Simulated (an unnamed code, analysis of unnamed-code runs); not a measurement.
# Migration in LaInO3 (Pnma): O_i by the interstitialcy path, charge −2

Aim: the barrier of one jump in LaInO3 (Pnma) at charge −2: O_i by the interstitialcy path. The model is a cell of 40 host atoms with 1 O put in; O is the atom that moves.

Calculated with the unnamed code; plane-wave PAW DFT, PBEsol; nudged elastic band between two relaxed defect structures at fixed charge in a uniform background.

## 1. The structure

The cell holds 41 atoms: 8 La, 8 In and 25 O. Its edges and angles: a = 10.000 Å, b = 8.235 Å, c = 10.140 Å, α = 65.0°, β = 48.3°, γ = 66.8°. It derives from LaInO3 (space group Pnma). Nearest the centre at fractional (0.342, 0.900, 0.459): O19 at 0.99 Å, O41 at 1.01 Å, La3 at 2.01 Å, In11 at 2.30 Å, La7 at 2.36 Å, O26 at 2.37 Å, O24 at 2.58 Å, O28 at 2.84 Å. The cell carries charge −2.

The cell's shortest repeat is 8.2 Å.

## 2. Relaxation of the start point, charge −2

The ends come first: from an unrelaxed start the top is counted from too high an energy, and the barrier comes out too low. Small random displacements break the symmetry of the ideal sites, so that the defect can distort if it gains by it. The charge of −2 is set by the electron count, and a uniform background keeps the cell neutral.

File qm2.start/input.yaml:

```yaml
crystal:
  lattice:
    - [0.0, 8.21613204, 5.70050548]
    - [5.94293833, 0.0, 5.70050548]
    - [5.94293833, 8.21613204, 0.0]
  atoms:
    - { symbol: La, position: [0.16207004, 0.85537686, 0.08792996] }
    - { symbol: La, position: [0.66207004, 0.35537686, 0.58792996] }
    - { symbol: La, position: [0.35537686, 0.16207004, 0.39462314] }
    - { symbol: La, position: [0.85537686, 0.66207004, 0.89462314] }
    - { symbol: La, position: [0.14462314, 0.33792996, 0.10537686] }
    - { symbol: La, position: [0.64462314, 0.83792996, 0.60537686] }
    - { symbol: La, position: [0.33792996, 0.64462314, 0.41207004] }
    - { symbol: La, position: [0.83792996, 0.14462314, 0.91207004] }
    - { symbol: In, position: [0.25, 0.25, 0.75] }
    - { symbol: In, position: [0.75, 0.75, 0.25] }
    - { symbol: In, position: [0.25, 0.75, 0.75] }
    - { symbol: In, position: [0.75, 0.25, 0.25] }
    - { symbol: In, position: [0.0, 0.0, 0.5] }
    - { symbol: In, position: [0.5, 0.5, 0.0] }
    - { symbol: In, position: [0.0, 0.5, 0.5] }
    - { symbol: In, position: [0.5, 0.0, 0.0] }
    - { symbol: O, position: [0.40977346, 0.20777816, 0.84022654] }
    - { symbol: O, position: [0.90977346, 0.70777816, 0.34022654] }
    - { symbol: O, position: [0.20777816, 0.90977346, 0.54222184] }
    - { symbol: O, position: [0.70777816, 0.40977346, 0.04222184] }
    - { symbol: O, position: [0.29222184, 0.59022654, 0.95777816] }
    - { symbol: O, position: [0.79222184, 0.09022654, 0.45777816] }
    - { symbol: O, position: [0.09022654, 0.29222184, 0.65977346] }
    - { symbol: O, position: [0.59022654, 0.79222184, 0.15977346] }
    - { symbol: O, position: [0.02976201, 0.16527137, 0.03243594] }
    - { symbol: O, position: [0.52976201, 0.66527137, 0.53243594] }
    - { symbol: O, position: [0.16527137, 0.52976201, 0.77253069] }
    - { symbol: O, position: [0.66527137, 0.02976201, 0.27253069] }
    - { symbol: O, position: [0.02253069, 0.28243594, 0.41527137] }
    - { symbol: O, position: [0.52253069, 0.78243594, 0.91527137] }
    - { symbol: O, position: [0.28243594, 0.52253069, 0.27976201] }
    - { symbol: O, position: [0.78243594, 0.02253069, 0.77976201] }
    - { symbol: O, position: [0.47023799, 0.33472863, 0.46756406] }
    - { symbol: O, position: [0.97023799, 0.83472863, 0.96756406] }
    - { symbol: O, position: [0.33472863, 0.97023799, 0.72746931] }
    - { symbol: O, position: [0.83472863, 0.47023799, 0.22746931] }
    - { symbol: O, position: [0.47746931, 0.21756406, 0.08472863] }
    - { symbol: O, position: [0.97746931, 0.71756406, 0.58472863] }
    - { symbol: O, position: [0.21756406, 0.97746931, 0.22023799] }
    - { symbol: O, position: [0.71756406, 0.47746931, 0.72023799] }
    - { symbol: O, position: [0.478193, 0.890195, 0.373387] }
total_charge: -2
basis:
  ecutwfc: 420
  xc_grid: 2
hamiltonian:
  xc: pbesol
kpoints:
  mp_grid: { grid: [1, 1, 1] }
scf:
  occupations: { method: fixed }
  max_iter: 80
output:
  forces: true
relax:
  f_tol: 0.015
  max_steps: 70
  random_displacement: { amplitude: 0.03, seed: 7069 }
```

Started as:

```
$ dft run input.yaml --threads 4 --pin off --max-ram 7536MiB --backend cpu --events-out ev --progress --plain --runs-dir out
```

Numbers of over 12 decimals in the logs are rounded to 6 here.

What it wrote:

```text
[... repeated set-up lines and file paths are left out, and long positions are rounded to six places ...]
The last accepted step is kept in <dir> (removed where the run ends without a failure and the disk answers)
Engine: dft, aarch64-unknown-linux-gnu
Pseudopotentials: kind: paw
Pseudopotential: La, paw, valence charge 11, recommended cutoff 420 eV (normal), La.paw
Pseudopotential: In, paw, valence charge 13, recommended cutoff 420 eV (normal), In.paw
Pseudopotential: O, paw, valence charge 6, recommended cutoff 420 eV (normal), O.paw
Functional definition: PBEsol
  exchange = pbesol_x
  correlation = pbesol_c
Crystal: 41 atoms, lattice volume = 556.688 Å³
Basis set: ecut = 420 eV, 10867 PW (Γ), exchange–correlation on 144×120×144 points (8 copies of the dense FFT grid, shifted against one another)
Bands: 213, of which v1, the nominal top of the filled ones, is band 172 counted from 1 (171 counted from 0)
Symmetry: 1 space group operations
k-points: 1
Non-local potential: La, projectors of the file, l = 0: 3, l = 1: 2, l = 2: 2, l = 3: 3
Non-local potential: In, projectors of the file, l = 0: 2, l = 1: 2, l = 2: 2, l = 3: 2
Non-local potential: O, projectors of the file, l = 0: 2, l = 1: 2, l = 2: 1
PAW form: soft (Blöchl's): semilocal exchange-correlation on the pseudo side does not see the compensation charge
PAW frozen core: La, regenerated for the run's functional, and the local potential with it (the file was generated under x = pbe(κ = 0.804, μ = 0.219515), c = pbe(β = 0.066725))
PAW frozen core: In, regenerated for the run's functional, and the local potential with it (the file was generated under x = pbe(κ = 0.804, μ = 0.219515), c = pbe(β = 0.066725))
PAW frozen core: O, regenerated for the run's functional, and the local potential with it (the file was generated under x = pbe(κ = 0.804, μ = 0.219515), c = pbe(β = 0.066725))
PAW one-centre angular grid: La, 590 points (default); XC on 64 Gauss nodes
PAW one-centre angular grid: In, 590 points (default); XC on 64 Gauss nodes
PAW one-centre angular grid: O, 110 points (default); XC on 64 Gauss nodes
Initial density: superposition of atomic densities (neutral atoms scaled as one to the charged cell's electrons: chi_scale 0, normalization atom), corrected by the library's trained network
Initial wavefunctions: pseudopotential atomic-orbital guess
Functional: x = pbesol(κ = 0.804, μ = 0.123457), c = pbesol(β = 0.046)
SCF iter   1: F=—  HF=-107525.470625 eV  |F-HF|=—  |Δ(HF+E_count)|=         —  Δρ=3.54e-2  dr2=7.78e0  ethr=1.77e-3  ⟨swp⟩=4.0  Hψ=718  notcnv=0  defer=36
preconditioner: auto → Resta (q_TF=auto, 2.518 Å⁻¹)  ε∞=5.9  [insulator: Δε(μ)=0.815 eV  Ē_g=12.904 eV  n_scr=138 (ndim 8)  ℏωp=28.5 eV  f_vac=0.000  ε∞_Penn≈5.9]
SCF iter   2: F=—  HF=-107524.832075 eV  |F-HF|=—  |Δ(HF+E_count)|=   6.39e-1  Δρ=4.35e-2  dr2=1.27e1  ethr=1.77e-3  ⟨swp⟩=5.0  Hψ=530  notcnv=0  defer=38
SCF iter   3: F=—  HF=-107524.211500 eV  |F-HF|=—  |Δ(HF+E_count)|=   6.21e-1  Δρ=1.87e-2  dr2=3.06e0  ethr=1.77e-3  ⟨swp⟩=4.0  Hψ=406  notcnv=0  defer=34
SCF iter   4: F=—  HF=-107523.937359 eV  |F-HF|=—  |Δ(HF+E_count)|=   2.74e-1  Δρ=1.35e-2  dr2=1.72e0  ethr=8.89e-4  ⟨swp⟩=2.0  Hψ=234  notcnv=0  defer=38
SCF iter   5: F=—  HF=-107524.022686 eV  |F-HF|=—  |Δ(HF+E_count)|=   8.53e-2  Δρ=3.20e-2  dr2=7.64e0  ethr=4.99e-4  ⟨swp⟩=4.0  Hψ=202  notcnv=0  defer=38  recentre
SCF iter   6: F=—  HF=-107523.771209 eV  |F-HF|=—  |Δ(HF+E_count)|=   2.51e-1  Δρ=6.64e-3  dr2=3.42e-1  ethr=4.99e-4  ⟨swp⟩=2.0  Hψ=233  notcnv=0  defer=36
SCF iter   7: F=—  HF=-107523.765195 eV  |F-HF|=—  |Δ(HF+E_count)|=   6.01e-3  Δρ=8.59e-3  dr2=5.69e-1  ethr=9.94e-5  ⟨swp⟩=2.0  Hψ=181  notcnv=0  defer=39
SCF iter   8: F=—  HF=-107523.756673 eV  |F-HF|=—  |Δ(HF+E_count)|=   8.52e-3  Δρ=1.04e-2  dr2=7.80e-1  ethr=9.94e-5  ⟨swp⟩=2.0  Hψ=181  notcnv=0  defer=37
SCF iter   9: F=—  HF=-107523.750505 eV  |F-HF|=—  |Δ(HF+E_count)|=   6.17e-3  Δρ=5.79e-3  dr2=2.50e-1  ethr=9.94e-5  ⟨swp⟩=2.0  Hψ=179  notcnv=0  defer=35
SCF iter  10: F=—  HF=-107523.747687 eV  |F-HF|=—  |Δ(HF+E_count)|=   2.82e-3  Δρ=2.91e-3  dr2=6.49e-2  ethr=7.28e-5  ⟨swp⟩=1.0  Hψ=178  notcnv=0  defer=35
SCF iter  11: F=—  HF=-107523.748774 eV  |F-HF|=—  |Δ(HF+E_count)|=   1.09e-3  Δρ=7.84e-3  dr2=4.61e-1  ethr=1.89e-5  ⟨swp⟩=2.0  Hψ=179  notcnv=0  defer=37  recentre
SCF iter  12: F=—  HF=-107523.749678 eV  |F-HF|=—  |Δ(HF+E_count)|=   9.04e-4  Δρ=9.80e-3  dr2=7.28e-1  ethr=1.89e-5  ⟨swp⟩=1.0  Hψ=178  notcnv=0  defer=37
SCF iter  13: F=—  HF=-107523.747209 eV  |F-HF|=—  |Δ(HF+E_count)|=   2.47e-3  Δρ=3.73e-3  dr2=1.03e-1  ethr=1.89e-5  ⟨swp⟩=1.0  Hψ=178  notcnv=0  defer=37
SCF iter  14: F=—  HF=-107523.746417 eV  |F-HF|=—  |Δ(HF+E_count)|=   7.92e-4  Δρ=2.13e-4  dr2=2.11e-4  ethr=1.89e-5  ⟨swp⟩=1.0  Hψ=230  notcnv=0  defer=37
SCF iter  15: F=—  HF=-107523.745827 eV  |F-HF|=—  |Δ(HF+E_count)|=   5.90e-4  Δρ=1.07e-3  dr2=8.44e-3  ethr=6.12e-8  ⟨swp⟩=3.0  Hψ=348  notcnv=0  defer=37
SCF iter  16: F=—  HF=-107523.745780 eV  |F-HF|=—  |Δ(HF+E_count)|=   4.76e-5  Δρ=7.44e-5  dr2=4.25e-5  ethr=6.12e-8  ⟨swp⟩=2.0  Hψ=180  notcnv=0  defer=37
SCF iter  17: F=—  HF=-107523.745780 eV  |F-HF|=—  |Δ(HF+E_count)|=   4.87e-8  Δρ=4.73e-5  dr2=1.77e-5  ethr=1.23e-8  ⟨swp⟩=1.0  Hψ=178  notcnv=0  defer=37
SCF iter  18: F=—  HF=-107523.745780 eV  |F-HF|=—  |Δ(HF+E_count)|=   7.41e-8  Δρ=4.27e-5  dr2=1.27e-5  ethr=5.14e-9  ⟨swp⟩=1.0  Hψ=178  notcnv=0  defer=37
SCF iter  19: F=-107523.745778 eV  HF=-107523.745780 eV  |F-HF|=1.23e-6  |Δ(HF+E_count)|=   9.13e-8  Δρ=1.43e-5  dr2=1.35e-6  ethr=1.64e-9  ⟨swp⟩=3.0  Hψ=566  notcnv=0
SCF 1 converged in 19 iterations: F = -107523.745778 eV  dr2 = 1.35e-6
  greatest PAW one-centre occupation: 0.991 electrons in one spin orbital (limit 2), on the In atom at site 15 (counted from 0), in its partial waves of l = 2
relax step   1: F+E_penalty+E_count = -107523.74577847 eV  Δ(F+E_penalty+E_count) = +0.000e0 eV  max|allowed force component| = 5.018e0 eV/Å  Δτ_max = 0.0000 Å  (19 SCF iters, dr2 threshold 5.63e-6 eV, accepted)
[... the SCF cycles and remarks between the steps are left out from here to the last step ...]
relax step   2: F+E_penalty+E_count = -107526.61879249 eV  Δ(F+E_penalty+E_count) = -2.873e0 eV  max|allowed force component| = 2.520e0 eV/Å  Δτ_max = 0.1949 Å  (7 SCF iters, dr2 threshold 1.00e-4 eV, accepted)
relax step   3: F+E_penalty+E_count = -107528.00791364 eV  Δ(F+E_penalty+E_count) = -1.389e0 eV  max|allowed force component| = 8.878e-1 eV/Å  Δτ_max = 0.1980 Å  (7 SCF iters, dr2 threshold 1.00e-4 eV, accepted)
relax step   4: F+E_penalty+E_count = -107528.56339331 eV  Δ(F+E_penalty+E_count) = -5.555e-1 eV  max|allowed force component| = 4.194e-1 eV/Å  Δτ_max = 0.2000 Å  (7 SCF iters, dr2 threshold 9.78e-5 eV, accepted)
relax step   5: F+E_penalty+E_count = -107528.70241850 eV  Δ(F+E_penalty+E_count) = -1.390e-1 eV  max|allowed force component| = 1.801e-1 eV/Å  Δτ_max = 0.2000 Å  (7 SCF iters, dr2 threshold 2.18e-5 eV, accepted)
relax step   6: F+E_penalty+E_count = -107528.77307701 eV  Δ(F+E_penalty+E_count) = -7.066e-2 eV  max|allowed force component| = 1.863e-1 eV/Å  Δτ_max = 0.2000 Å  (7 SCF iters, dr2 threshold 5.98e-6 eV, accepted)
relax step   7: F+E_penalty+E_count = -107528.84590317 eV  Δ(F+E_penalty+E_count) = -7.283e-2 eV  max|allowed force component| = 2.182e-1 eV/Å  Δτ_max = 0.1959 Å  (7 SCF iters, dr2 threshold 6.40e-6 eV, accepted)
relax step   8: F+E_penalty+E_count = -107528.92059258 eV  Δ(F+E_penalty+E_count) = -7.469e-2 eV  max|allowed force component| = 1.029e-1 eV/Å  Δτ_max = 0.1898 Å  (6 SCF iters, dr2 threshold 4.76e-5 eV, accepted)
relax step   9: F+E_penalty+E_count = -107528.92436561 eV  Δ(F+E_penalty+E_count) = -3.773e-3 eV  max|allowed force component| = 1.894e-2 eV/Å  Δτ_max = 0.0238 Å  (6 SCF iters, dr2 threshold 2.36e-6 eV, accepted)
SCF iter   1: F=—  HF=-107528.925542 eV  |F-HF|=—  |Δ(HF+E_count)|=         —  Δρ=5.87e-4  dr2=1.23e-3  ethr=2.82e-6  ⟨swp⟩=5.0  Hψ=410  notcnv=0  defer=39
SCF iter   2: F=—  HF=-107528.925324 eV  |F-HF|=—  |Δ(HF+E_count)|=   2.18e-4  Δρ=2.82e-4  dr2=3.02e-4  ethr=3.56e-7  ⟨swp⟩=3.0  Hψ=357  notcnv=0  defer=39
SCF iter   3: F=—  HF=-107528.925277 eV  |F-HF|=—  |Δ(HF+E_count)|=   4.67e-5  Δρ=1.28e-4  dr2=9.17e-5  ethr=8.77e-8  ⟨swp⟩=2.0  Hψ=336  notcnv=0  defer=39
SCF iter   4: F=—  HF=-107528.924684 eV  |F-HF|=—  |Δ(HF+E_count)|=   5.93e-4  Δρ=2.80e-5  dr2=5.13e-6  ethr=2.67e-8  ⟨swp⟩=2.0  Hψ=336  notcnv=0  defer=39
SCF iter   5: F=—  HF=-107528.924683 eV  |F-HF|=—  |Δ(HF+E_count)|=   5.48e-7  Δρ=1.01e-5  dr2=5.00e-7  ethr=1.49e-9  ⟨swp⟩=2.0  Hψ=336  notcnv=0  defer=39
SCF iter   6: F=—  HF=-107528.924683 eV  |F-HF|=—  |Δ(HF+E_count)|=   8.91e-9  Δρ=6.07e-6  dr2=1.70e-7  ethr=2.91e-11  ⟨swp⟩=5.0  Hψ=757  notcnv=0
SCF iter   7: F=-107528.924683 eV  HF=-107528.924683 eV  |F-HF|=1.38e-9  |Δ(HF+E_count)|=   1.19e-8  Δρ=1.25e-6  dr2=7.87e-9  ethr=2.91e-11  ⟨swp⟩=4.0  Hψ=628  notcnv=0
SCF 10 converged in 7 iterations: F = -107528.924683 eV  dr2 = 7.87e-9
relax step  10: F+E_penalty+E_count = -107528.92468330 eV  Δ(F+E_penalty+E_count) = -3.177e-4 eV  max|allowed force component| = 5.966e-3 eV/Å  Δτ_max = 0.0082 Å  (7 SCF iters, accepted)
SCF converged after 7 iterations
Free energy (F): -107528.924683 eV
Harris-Foulkes:  -107528.924683 eV  (|F-HF|=1.38e-9)
Internal energy: -107528.924683 eV  (E = F + TS)
E sigma→0 (E₀):  -107528.924683 eV
Fermi energy:    10.836958 eV
--- Per-component energies (eV) ---
  E_band       = 311.867375
  E_kinetic    = 7926.327563
  E_local      = -17897.886214  (includes V_loc(G=0)·N_el)
  E_nonlocal   = 4982.343711
  E_hartree    = 6783.926208
  E_xc         = -4660.658559
  E_vxc        = -4350.004328  (∫ρ·V_xc dr)
  E_paw        = -79167.595867  (= ΣΔE_a)
  E_vpaw       = -3916.824497  (= ΣTr[D̂ρ^β])
  E_aug_tail   = 0.060725  (compensation charges beyond the density's cutoff)
  E_ewald      = -25499.567743
  E_core_change = 4.125493  (= ΣΔE_core)
  E_smearing   = -0.000000  (= −TS)
  E_closure    = 0.000000  (closes the sum)
  E_deformation_potential = -40.735997  (in the stress; not in F)
  Σ components = -107528.924683   (vs F -107528.924683, Δ=0.00e0)
--- Forces (eV/Å), atoms counted from 1 ---
  atom   1  La     0.00126766    -0.00104618    -0.00207211
  atom   2  La     0.00085879     0.00108070     0.00232163
  atom   3  La     0.00281604     0.00122704     0.00169220
  [... 3 atoms left out ...]
  atom   7  La     0.00097661     0.00402614    -0.00300195
  [... 3 atoms left out ...]
  atom  11  In     0.00392441    -0.00301480    -0.00232830
  [... 1 atom left out ...]
  atom  13  In    -0.00019967     0.00286155     0.00136399
  [... 5 atoms left out ...]
  atom  19  O      0.00596531     0.00066073    -0.00162381
  [... 4 atoms left out ...]
  atom  24  O     -0.00078400     0.00319556     0.00373640
  [... 1 atom left out ...]
  atom  26  O     -0.00064860     0.00020947    -0.00132931
  [... 1 atom left out ...]
  atom  28  O      0.00000239    -0.00100145    -0.00235626
  [... 6 atoms left out ...]
  atom  35  O      0.00007733     0.00001185     0.00104843
  [... 5 atoms left out ...]
  atom  41  O     -0.00364069    -0.00309965    -0.00112225
  max |Σ_I F_I| component: 3.49e-5 eV/Å
--- Relaxed structure (10 steps of the walk, 10 accepted, 0 SCFs on fresh bases) ---
  F+E_penalty+E_count = -107528.92468330 eV   max|allowed force component| = 5.966e-3 eV/Å
  atoms:
    - { symbol: La, position: [0.158781, 0.851358, 0.080887] }
    - { symbol: La, position: [0.669595, 0.344804, 0.592823] }
    - { symbol: La, position: [0.352513, 0.151358, 0.401042] }
    [... 3 atoms left out ...]
    - { symbol: La, position: [0.343708, 0.636831, 0.397845] }
    [... 3 atoms left out ...]
    - { symbol: In, position: [0.266061, 0.762398, 0.723651] }
    [... 1 atom left out ...]
    - { symbol: In, position: [0.000955, 0.003064, 0.500633] }
    [... 5 atoms left out ...]
    - { symbol: O, position: [0.090356, 0.973036, 0.651203] }
    [... 4 atoms left out ...]
    - { symbol: O, position: [0.615026, 0.765967, 0.123681] }
    [... 1 atom left out ...]
    - { symbol: O, position: [0.563346, 0.649023, 0.558980] }
    [... 1 atom left out ...]
    - { symbol: O, position: [0.676634, 0.035256, 0.262708] }
    [... 6 atoms left out ...]
    - { symbol: O, position: [0.341748, 0.976681, 0.719229] }
    [... 5 atoms left out ...]
    - { symbol: O, position: [0.405801, 0.854288, 0.419910] }
```

Run time: 25 s. Hardware: 4 threads of Arm Neoverse V2, shared host; peak memory 0.79 GiB; 93 s of CPU time.

Relaxation path:

```
step  energy less that of the first step (eV)  largest force component (eV/Å)
   1                                   0.0000                          5.0180
   2                                  -2.8730                          2.5203
   3                                  -4.2621                          0.8878
   4                                  -4.8176                          0.4194
   5                                  -4.9566                          0.1801
   6                                  -5.0273                          0.1863
   7                                  -5.1001                          0.2182
   8                                  -5.1748                          0.1029
   9                                  -5.1786                          0.0189
  10                                  -5.1789                          0.0060
```

The atoms that moved most (Å, from the sites as typed, ahead of the random displacement, the mean shift of all atoms taken out):

| atom | dx | dy | dz | length |
| --- | --- | --- | --- | --- |
| O19 | 1.023 | -0.069 | -0.312 | 1.072 |
| O41 | 0.063 | -0.212 | -0.621 | 0.659 |
| O26 | 0.061 | 0.495 | 0.095 | 0.508 |
| O24 | -0.371 | -0.092 | -0.012 | 0.382 |
| O32 | 0.075 | -0.267 | -0.041 | 0.280 |
| O34 | 0.067 | 0.197 | -0.071 | 0.220 |
| In10 | 0.129 | -0.116 | -0.129 | 0.216 |
| O40 | -0.093 | 0.189 | -0.015 | 0.211 |

Neighbours of O41 at the end:

```
atom  distance (Å)
 La3         2.240
 La7         2.246
In11         2.268
In10         2.350
 O19         2.462
 O26         2.484
 O24         2.492
 O28         2.743
```

Numbers from this step:

```
free energy                                                                                       : -107528.9247 eV
largest move from the ideal geometry of this structure, a common shift of the far atoms taken out : 1.103 Å
```

The relaxation gained 5.179 eV and ended with a largest force component of 0.0060 eV/Å.

[end of part 1 of 5]

[Logs are printed without paths, hosts, clocks, repeated set-up lines and the standing remarks that a program may print on its own settings, such as how far it seeks lower states.]

[Hosts, paths, dates, database ids (printed as entryN), source tags and the programs' standing remarks are cut or masked in the printed files.]
